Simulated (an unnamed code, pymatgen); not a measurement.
# Powder pattern of TlPdBrF₂

Space group Cm (no. 8), a = 6.1472 Å, b = 6.1472 Å, c = 5.1640 Å, β = 90.03°.

```csv
site,atom,x,y,z
2a,Tl,0.5050,1/2,0.8625
2a,Pd,0.5049,0,0.5296
2a,Br,0.5050,0,0.0386
4b,F,0.2549,3/4,0.5323
```

A made-up structure: cell and coordinates come from a PBEsol relaxation of a made-up starting structure.

Predict the lines for neutrons of λ = 1.225 Å, 2° to 30° (lines of intensity 0.1 or more), with isotropic B of 0.61 Å² (Tl), 0.73 Å² (Pd), 0.95 Å² (Br) and 1.28 Å² (F).

| 2θ (°) | d (Å) | I | hkl |
| --- | --- | --- | --- |
| 13.624 | 5.1640 | 56.4 | 001 |
| 16.201 | 4.3467 | 13.2 | 110 |
| 21.224 | 3.3260 | 38.9 | 1 1 -1 |
| 21.231 | 3.3249 | 39.0 | 111 |
| 22.989 | 3.0736 | 23.0 | 020 |
| 22.989 | 3.0736 | 23.0 | 200 |
| 26.813 | 2.6417 | 50.0 | 2 0 -1 |
| 26.818 | 2.6412 | 100.0 | 021 |
| 26.824 | 2.6406 | 50.0 | 201 |
| 27.445 | 2.5820 | 62.3 | 002 |

The strongest lines are 021 at 26.82°, 002 at 27.45° and 001 at 13.62°. These are simulated lines (pymatgen; kinematic powder neutron diffraction, constant wavelength, bound coherent scattering lengths of natural elements, Lorentz factor 1/(sin² θ cos θ), nuclear scattering alone).

Intensity goes as |F|² × multiplicity × Lorentz factor, with F = Σ b exp(−B s²) × Σ exp 2πi(hx + ky + lz) over the elements, s = sin θ/λ (b in fm):

| hkl | s (Å⁻¹) | Tl: b·T × phase sum | Pd: b·T × phase sum | Br: b·T × phase sum | F: b·T × phase sum | abs F | m | L | I |
| --- | --- | --- | --- | --- | --- | --- | --- | --- | --- |
| 021 | 0.189 | 8.59 × (1.30-1.52i) | 5.76 × (-1.97-0.37i) | 6.57 × (1.94+0.48i) | 5.40 × (3.92+0.81i) | 34.6 | 4 | 19.1 | 100.0 |
| 001 | 0.097 | 8.73 × (1.30-1.52i) | 5.87 × (-1.97-0.37i) | 6.73 × (1.94+0.48i) | 5.59 × (-3.92-0.81i) | 19.0 | 2 | 71.6 | 56.4 |
| 2 0 -1 | 0.189 | 8.59 × (1.20+1.60i) | 5.76 × (-1.98+0.25i) | 6.57 × (1.97-0.36i) | 5.40 × (3.96-0.57i) | 34.6 | 2 | 19.1 | 50.0 |

For 021, |F| is 55 % of what all atoms in phase would give; for 001 it is 29 %.

Wall times of the underlying runs (TlPdBrF2), all on 4 threads of Arm Neoverse V2, shared host:

| program | run | level | atoms | k-mesh | cutoff | wall time |
| --- | --- | --- | --- | --- | --- | --- |
| pymatgen | neutron powder pattern | – | – | – | – | 1.2 s |
| unnamed code | cell relaxation | PBEsol | 5 | 6×6×6 | 420 eV | 79 s |

[Logs are printed without paths, hosts, clocks, repeated set-up lines and the standing remarks that a program may print on its own settings, such as how far it seeks lower states.]

[A formula made up here can match a known compound.]
